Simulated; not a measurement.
# Thickness series of a TaC/MoSe2/HfN junction, part 3 of 5

Wanted: T(E), the conductance and its decay constant for TaC/MoSe2/HfN. The lower electrode is TaC rock salt(111), the upper one HfN rock salt(111); the barrier is MoSe2 2H layers (two layers in the relaxed core). In the first transport cell, after relaxation, the nearest pair of electrode and barrier is C–Se at 3.30 Å, at a slant, too long for a bond, at the lower face and Hf–Se at 2.66 Å, along the normal, at the upper one. A gap without bonds adds to the barrier. All share a net of side 3.3 Å, which strains the lower electrode by +4.2 %, the upper one by +3.0 % and the barrier by +0.0 %, against typed lattice constants near PBE's. The first steps treat the bulk electrodes alone.

PBE+D3(BJ) DFT, plane waves, PAW files (the session's first sound run).

So far. Step 4 (Relaxing the interfaces): The largest force component on a free atom ends at 0.022 eV/Å. At one or more of this run's solves the program warned of density in the dipole ramp over its bound, where dipole, forces and levels can be off.

## Step 5: T(E) of the junction

This step: PBE DFT, plane waves, PAW files; ballistic transmission by layer matching between semi-infinite leads.

System of this step: TaC/MoSe2/HfN. The cell holds 36 atoms: 8 C, 7 Ta, 4 Se, 2 Mo, 8 Hf and 7 N. Its edges and angles: a = 3.300 Å, b = 3.300 Å, c = 63.512 Å, α = 90.0°, β = 90.0°, γ = 120.0°. Regions: left electrode, 15 atoms (8 C and 7 Ta); barrier, 6 atoms (4 Se and 2 Mo); right electrode, 15 atoms (8 Hf and 7 N). Vacuum lies along c.

The relaxed core is set between ideal electrode layers (this cell holds 6 atomic planes between the electrodes; where that differs from the relaxed slab, whole periods were copied in or cut out without a new relaxation), which the solver continues as semi-infinite leads. A wide energy window on a coarse mesh (12×12) shows where the Fermi level lies against the barrier's bands; the projected density of states shows how far the metals' states reach in.

input.yaml reads:

```yaml
crystal:
  lattice:
    - [3.3, 0.0, 0.0]
    - [-1.65, 2.8578838325, 0.0]
    - [0.0, 0.0, 63.5120151378]
  atoms:
    - { symbol: C, position: [0.66666667, 0.33333333, 0.1102153661] }
    - { symbol: Ta, position: [0.0, 0.0, 0.1297162424] }
    - { symbol: C, position: [0.33333333, 0.66666667, 0.1492171186] }
    - { symbol: Ta, position: [0.66666667, 0.33333333, 0.1687179949] }
    - { symbol: C, position: [0.0, 0.0, 0.1882188712] }
    - { symbol: Ta, position: [0.33333333, 0.66666667, 0.2077197474] }
    - { symbol: C, position: [0.66666667, 0.33333333, 0.2272206237] }
    - { symbol: Ta, position: [0.0, 0.0, 0.2467215] }
    - { symbol: C, position: [0.33333333, 0.66666667, 0.2662223762] }
    - { symbol: Ta, position: [0.66666667, 0.33333333, 0.2857232525] }
    - { symbol: C, position: [0.0, 0.0, 0.3052241288] }
    - { symbol: Ta, position: [0.33333333, 0.66666667, 0.324725005] }
    - { symbol: C, position: [0.66666667, 0.33333333, 0.3442258813] }
    - { symbol: Ta, position: [0.0, 0.0, 0.3637267576] }
    - { symbol: C, position: [0.33333333, 0.66666667, 0.3769192089] }
    - { symbol: Se, position: [0.66666667, 0.33333333, 0.4194115864] }
    - { symbol: Mo, position: [0.33333333, 0.66666667, 0.4457608811] }
    - { symbol: Se, position: [0.66666667, 0.33333333, 0.4718950928] }
    - { symbol: Se, position: [0.33333333, 0.66666667, 0.5188662586] }
    - { symbol: Mo, position: [0.66666667, 0.33333333, 0.545146814] }
    - { symbol: Se, position: [0.33333333, 0.66666667, 0.5717009592] }
    - { symbol: Hf, position: [0.33333333, 0.66666667, 0.6135614221] }
    - { symbol: "N", position: [0.66666667, 0.33333333, 0.6298408494] }
    - { symbol: Hf, position: [0.0, 0.0, 0.6498365252] }
    - { symbol: "N", position: [0.33333333, 0.66666667, 0.6698322009] }
    - { symbol: Hf, position: [0.66666667, 0.33333333, 0.6898278766] }
    - { symbol: "N", position: [0.0, 0.0, 0.7098235523] }
    - { symbol: Hf, position: [0.33333333, 0.66666667, 0.7298192281] }
    - { symbol: "N", position: [0.66666667, 0.33333333, 0.7498149038] }
    - { symbol: Hf, position: [0.0, 0.0, 0.7698105795] }
    - { symbol: "N", position: [0.33333333, 0.66666667, 0.7898062553] }
    - { symbol: Hf, position: [0.66666667, 0.33333333, 0.809801931] }
    - { symbol: "N", position: [0.0, 0.0, 0.8297976067] }
    - { symbol: Hf, position: [0.33333333, 0.66666667, 0.8497932824] }
    - { symbol: "N", position: [0.66666667, 0.33333333, 0.8697889582] }
    - { symbol: Hf, position: [0.0, 0.0, 0.8897846339] }
kpoints:
  mp_grid: { grid: [12, 12, 1] }
scf:
  occupations: { method: fermi_dirac, width: 0.1 }
  max_iter: 150
hamiltonian:
  xc: pbe
output:
  transmission:
    kmesh: [12, 12]
    e_range: [-2.5, 2.5]
    de: 0.1
    leads: [[6, 8], [28, 30]]
  dos: { projected: true, e_range: [-6, 5], de: 0.05 }
  write_potential: true
  write_density: true
  volumetric_format: npy
  elf: true
```

Command:

```bash
$ dft run input.yaml --threads 4 --pin off --max-ram 12288MiB --backend cpu --events-out ev --progress --plain --runs-dir out
```

Numbers of over 12 decimals in the logs are rounded to 6 here.

What it wrote:

```text
[...]
Crystal: 36 atoms, lattice volume = 598.983 Å³
Basis set: ecut = 420 eV, 11901 PW (Γ)
Bands: 275, of which v1, the nominal top of the filled ones, is band 229 counted from 1 (228 counted from 0)
Symmetry: 6 space group operations
[...]
k-points: 19 of 144 (time reversal used)
[...]
SCF iter   1: F=—  HF=-231808.089846 eV  |F-HF|=—  |Δ(HF+E_count)|=         —  Δρ=1.59e-2  dr2=3.49e2  ethr=1.77e-3  ⟨swp⟩=7.1  Hψ=21709  notcnv=0  defer=64
[...]
SCF iter  12: F=-231806.919610 eV  HF=-231806.919610 eV  |F-HF|=1.53e-8  |Δ(HF+E_count)|=   1.11e-8  Δρ=9.38e-7  dr2=1.87e-8  ethr=2.18e-11  ⟨swp⟩=14.5  Hψ=20707  notcnv=0
SCF 1 converged in 12 iterations: F = -231806.919610 eV  dr2 = 1.87e-8
[...]
transmission: 117 of 1159 steps passed
transmission: 235 of 1159 steps passed
[...]
transmission: 1159 of 1159 steps passed
WARN: The output density's exchange-correlation potential varies sharply where the density is thin. Do not read a vacuum level from v_tot or v_xc, or from such a field of the output density. On a cell that repeats whose density bears no net charge and no dipole along the vacuum's axis use v_es (v_loc + v_h of the components); under efield.dipole_correction with no amplitude use v_es + v_field, which holds any externa [...]
SCF converged after 12 iterations
Free energy (F): -231806.919610 eV
[...]
Internal energy: -231806.463855 eV  (E = F + TS)
E sigma→0 (E₀):  -231806.691732 eV
Entropy (-TS):   -0.455754 eV (-12.660 meV/atom)
Fermi energy:    13.768260 eV
[...]
--- Band table (eV; the first three rows and the last of 19) ---
  k-point 0: bands = [... 225 lower, 13.5366, 13.5366, 13.7306, 13.7467, 13.7467, 13.8550, 13.9007, 13.9476, ... 42 higher]
  k-point 1: bands = [... 225 lower, 13.4283, 13.5865, 13.6078, 13.7236, 13.7568, 13.8864, 13.9662, 14.0152, ... 42 higher]
  k-point 2: bands = [... 225 lower, 13.3077, 13.3163, 13.4888, 13.5711, 13.9348, 13.9430, 13.9489, 14.0805, ... 42 higher]
  k-point 18: bands = [... 225 lower, 13.8194, 14.0777, 14.1794, 14.1942, 14.2107, 14.2150, 14.3383, 14.4788, ... 42 higher]
--- Transmission ---
  basis      : 85 plane waves across, 61 finite elements along
  points     : 19, standing for a mesh of 12 x 12
  energies   : 51 from -2.500000 to 2.500000 eV about the Fermi level, 0.100000 eV apart; the leads are filled to 0.000000 eV, and channels, transmission and decay are at 0.000000 eV
  crystal 0  : Ta1C1, at the sites [6, 8], period 2.4771 Å, over 17.34 Å; its Hamiltonian steps by up to 87.0 meV: too much for a lead, lay more layers or, if its atoms are ordered, name the step of that order
    offset         : up to 0.0000 Å between an atom of the period and one for which it stands
    channels       : 1.416667e0 a spin
    conductance    : none, the energies end too early or step too widely for 300 K: set another output.transmission.e_range or a lower de, or, where they end at an eighth of basis.ecutwfc, a higher one
    slowest decay  : 0.1287 /Å at (0.3333, 0.3333)
  crystal 1  : Hf1N1, at the sites [28, 30], period 2.5399 Å, over 17.78 Å; its Hamiltonian steps by up to 37.0 meV: too much for a lead, lay more layers or, if its atoms are ordered, name the step of that order
[...]
channels       : 1.326389e0 a spin
[...]
slowest decay  : 0.2047 /Å at (0.3333, 0.3333)
  junction   : crystal 0 to crystal 1, 15.58 to 46.23 Å
    transmission   : 2.314322e-3 a spin
[...]
```

Elapsed: 5.6 min, on 4 threads of Arm Neoverse V1, shared host; peak memory 5.6 GiB; 22 min of CPU time.

The column dr2 measures how far the density is from self-consistency, as an energy; F and HF (Harris–Foulkes) agree once it is small.

This step gave:

- free energy: -231806.9196 eV
- Fermi energy: 13.77 eV
- level to which the leads are filled: 0 eV from the Fermi level
- transmission at the Fermi level (a spin, zone mean): 0.002314
- channels of the lower lead: 1.417
- channels of the upper lead: 1.326
- potential step in the lower lead: 87 meV
- potential step in the upper lead: 37 meV

One spin. Transmission, zone mean against energy, zero at the Fermi level:

energy (eV), transmission, zone mean and a bar:
```
    -2.50      0.001 
    -2.40      0.079 #########
    -2.30      0.002 
    -2.20      0.001 
    -2.00      0.001 
    -1.80      0.009 #
    -1.60      0.010 #
    -1.50      0.011 #
    -1.30      0.001 
    -1.10      0.004 
    -0.90      0.010 #
    -0.80      0.006 #
    -0.60      0.017 ##
    -0.40      0.010 #
    -0.30      0.032 ###
    -0.10      0.004 
     0.00      0.002 
     0.10      0.002 
     0.30      0.002 
     0.40      0.002 
     0.60      0.002 
     0.80      0.003 
     0.90      0.003 
     1.10      0.012 #
     1.30      0.024 ###
     1.50      0.118 #############
     1.60      0.044 #####
     1.80      0.109 ############
     2.00      0.121 #############
     2.10      0.270 ##############################
     2.20      0.204 #######################
     2.30      0.210 #######################
     2.50      0.211 #######################
```

One spin. The open channels, zone mean by energy, zero at the Fermi level:

```csv
energy (eV),lower lead,upper lead
-2.50,0.75,0.271
-2.40,0.667,0.312
-2.20,0.417,0.396
-2.10,0.375,0.396
-2.00,0.396,0.438
-1.80,0.438,0.521
-1.70,0.521,0.521
-1.60,0.549,0.729
-1.40,0.882,0.729
-1.30,0.944,0.729
-1.10,1.01,0.812
-1.00,1.01,0.812
-0.90,1.01,0.896
-0.70,1.18,1.10
-0.60,1.26,1.12
-0.50,1.25,1.12
-0.30,1.33,1.33
-0.20,1.24,1.33
-0.10,1.41,1.28
0.00,1.42,1.33
0.10,1.38,1.34
0.20,1.42,1.46
0.30,1.5,1.42
0.50,1.54,1.54
0.60,1.67,1.71
0.70,1.71,1.71
0.90,1.85,1.71
1.00,1.81,1.83
1.10,1.97,1.71
1.30,1.81,1.71
1.40,1.81,1.71
1.60,2.01,1.88
1.70,2.31,1.72
1.80,2.22,1.92
2.00,2.58,1.98
2.10,2.58,2.10
2.20,2.45,2.19
2.40,2.62,2.48
2.50,2.62,2.69
```

Transmission over k1 and k2. At 0.0000 eV from the Fermi level; zeros and values more than six decades under the largest are shown at that floor.

log10 of the mean of each cell; the least values stand at a floor. Values, 12 rows by 12 columns:
```
-4.0 -5.0 -5.0 -2.0 -2.0 -5.0 -5.0 -4.0 -4.6 -3.8 -3.8 -4.6
-5.0 -5.0 -5.9 -2.9 -1.7 -2.9 -5.9 -5.0 -5.0 -3.8 -7.7 -3.8
-2.6 -2.0 -2.9 -3.2 -3.2 -3.2 -3.2 -2.9 -2.0 -2.6 -3.8 -3.8
-5.0 -2.0 -1.7 -3.2 -2.4 -4.4 -2.4 -3.2 -1.7 -2.0 -5.0 -4.6
-4.0 -5.0 -2.9 -3.2 -4.4 -2.3 -2.3 -4.4 -3.2 -2.9 -5.0 -4.0
-5.3 -5.0 -5.9 -3.2 -2.4 -2.3 -7.7 -2.3 -2.4 -3.2 -5.9 -5.0
-4.0 -4.0 -5.0 -2.9 -3.2 -4.4 -2.3 -2.3 -4.4 -3.2 -2.9 -5.0
-5.0 -4.6 -5.0 -2.0 -1.7 -3.2 -2.4 -4.4 -2.4 -3.2 -1.7 -2.0
-2.6 -3.8 -3.8 -2.6 -2.0 -2.9 -3.2 -3.2 -3.2 -3.2 -2.9 -2.0
-5.0 -3.8 -7.7 -3.8 -5.0 -5.0 -5.9 -2.9 -1.7 -2.9 -5.9 -5.0
-4.0 -4.6 -3.8 -3.8 -4.6 -4.0 -5.0 -5.0 -2.0 -2.0 -5.0 -5.0
-5.3 -4.0 -5.0 -2.6 -5.0 -4.0 -5.3 -4.0 -5.0 -2.6 -5.0 -4.0
```
Columns: k1 (b1) from -0.5 to 0.417; rows upwards: k2 (b2) from -0.5 to 0.417.

Open channels of the lower lead over k1 and k2. At 0.0000 eV from the Fermi level.

Ten even steps from '_' (0.00) to '@' (3.00):
```
------****--------------
------******--------__--
********----********----
--****--**--**--****----
----**----@@@@----**----
------****@@@@@@****----
------**----@@@@----**--
------****--**--**--****
**----********----******
----__--------******----
----------------****----
------**----------**----
```
Columns: k1 (b1) from -0.5 to 0.417; rows upwards: k2 (b2) from -0.5 to 0.417.

Open channels of the upper lead over k1 and k2. At 0.0000 eV from the Fermi level.

Ten even steps from '0' (0.00) to '9' (2.00):
```
555995555555
555595555505
995599559955
599959599955
555999999555
555559995555
555599999955
555999595999
955995599559
550555559555
555555559955
555955555955
```
Columns: k1 (b1) from -0.5 to 0.417; rows upwards: k2 (b2) from -0.5 to 0.417.

Projected DOS an atom over height of the atomic layer and energy from the Fermi level. Layers: C Ta C Ta C Ta C Ta C Ta C Ta C Ta C Se Mo Se Se Mo Se Hf N Hf N Hf N Hf N Hf N Hf N Hf N Hf; projections on atoms miss part of the total, and the computed bands can run out at the top of the range; a column is the mean of 3 neighbouring layers, the last of those left over.

Ten even steps from '_' (0.02 states/eV) to '@' (1.86 states/eV), each cell a mean:
```
::==--==::::..==::==--**
::++--++::++------++--++
::++--++::**==--::==::==
::==--==..**----..::..--
..--::--..::**::..::..==
..--..--..__++::..::..::
..::..::..__..::..::..::
..........____::......--
--......::::..--__....--
==......====__::....__--
==......==--....__..__::
::____..::++++..______::
..______..++::__________
--....__..==++__________
........::====__________
..........==++__________
==--::----====__________
--++++++======__::..--..
--******==::::..==::==--
::****++::====--**==++++
__::......==--**@@%%@@++
..::::::....++++==--++==
```
Columns: height of the atomic layer (Å) from 8.24 to 55.2 (not evenly spaced); rows upwards: energy from the Fermi level (eV) from -6 to 3.4.

Valence density in the ca plane at fractional y = 0.333, with atoms of C and Ta and Se and Mo and N and Hf within 0.2 Å of it. It is the smooth field of the valence electrons, not physical close to the nuclei.

Values in e/Å³, 5 rows by 16 columns, each cell a mean:
```
 0  0  1  0  0  0  1  3  0  0  3  1  0  0  1  3
 0  0  2  1  0  0  2 18  1  0 17  3  0  0  2  6
 0  0  1  0  0  0  1  3  0  0  3  1  0  0  1  3
 0  1  0  0  1  0  0  0  0  0  0  0  0  0  0  0
 0  0  0  1  1  0  0  0  0  0  0  0  0  0  0  0
```
Columns run along c (16.0 Å, from fractional 0.31 to 0.56 of the cell), rows up along a (3.3 Å). Atoms in or near the plane, at fractional coordinates: C at (0.34, 0.67), Se at (0.42, 0.67), Se at (0.47, 0.67), Mo at (0.55, 0.67).

Electrostatic potential energy in the ca plane at fractional y = 0.333, with atoms of C and Ta and Se and Mo and N and Hf within 0.2 Å of it. With pseudopotentials it is smooth inside the atoms' cores, unlike the true potential.

Values in eV, 5 rows by 16 columns, each cell a mean:
```
 -2  10  17  14  -7 -20  11  16  15  10  -3   9  12   0 -18   7
  5   5  17  15 -24 -38   9  17  16  11 -37   7  13 -10 -26   0
 -2  10  17  14  -8 -21  11  16  15  10  -4  10  12   0 -19   6
 13  17  15   6  11  11   7  11  12   1   9   3   7  11   8  12
 14  17  15   6  12  11   8  11  12   1   9   2   6  12   9  12
```
Columns run along c (16.0 Å, from fractional 0.47 to 0.72 of the cell; values clipped at the 3rd and 97th percentile), rows up along a (3.3 Å). Atoms in or near the plane, at fractional coordinates: Se at (0.47, 0.67), Mo at (0.55, 0.67), N at (0.63, 0.67), Hf at (0.69, 0.67).

ELF in the ca plane at fractional y = 0.333, with atoms of C and Ta and Se and Mo and N and Hf within 0.2 Å of it. It is the smooth field of the valence electrons, not physical close to the nuclei.

Ten even steps from '0' (0.00) to '9' (0.83), each cell a mean:
```
00000000000000025899863224424553353213788732
00000000000000137998885322238776222237977873
00000000000000147862475322157248312248822884
00000000000000147975675322148567222247855884
00000000000000136899974223326774233225888852
00000000000000013688732125642322564212477421
00000000000000001233212235764225774222233222
00000000000000000122113335775336874232133223
00000000000000002466422225752124664221255322
```
Columns run along c (16.0 Å, from fractional 0.00 to 0.25 of the cell), rows up along a (3.3 Å). Atoms in or near the plane, at fractional coordinates: C at (0.11, 0.67), Ta at (0.17, 0.67), C at (0.23, 0.67).

At the Fermi level the transmission is 0.0023, as a zone mean for one spin on this coarse mesh. At the Fermi level the layers of this cell's barrier hold from 0.034 to 0.47 states an eV and atom. In the worse lead the potential repeats within 87 meV, which the program flags as too much for a lead, so G carries that doubt.

[end of part 3 of 5]

[Logs are printed without paths, hosts, clocks, repeated set-up lines and the standing remarks that a program may print on its own settings, such as how far it seeks lower states.]

[Hosts, paths, dates, database ids (printed as entryN), source tags and the programs' standing remarks are cut or masked in the printed files.]
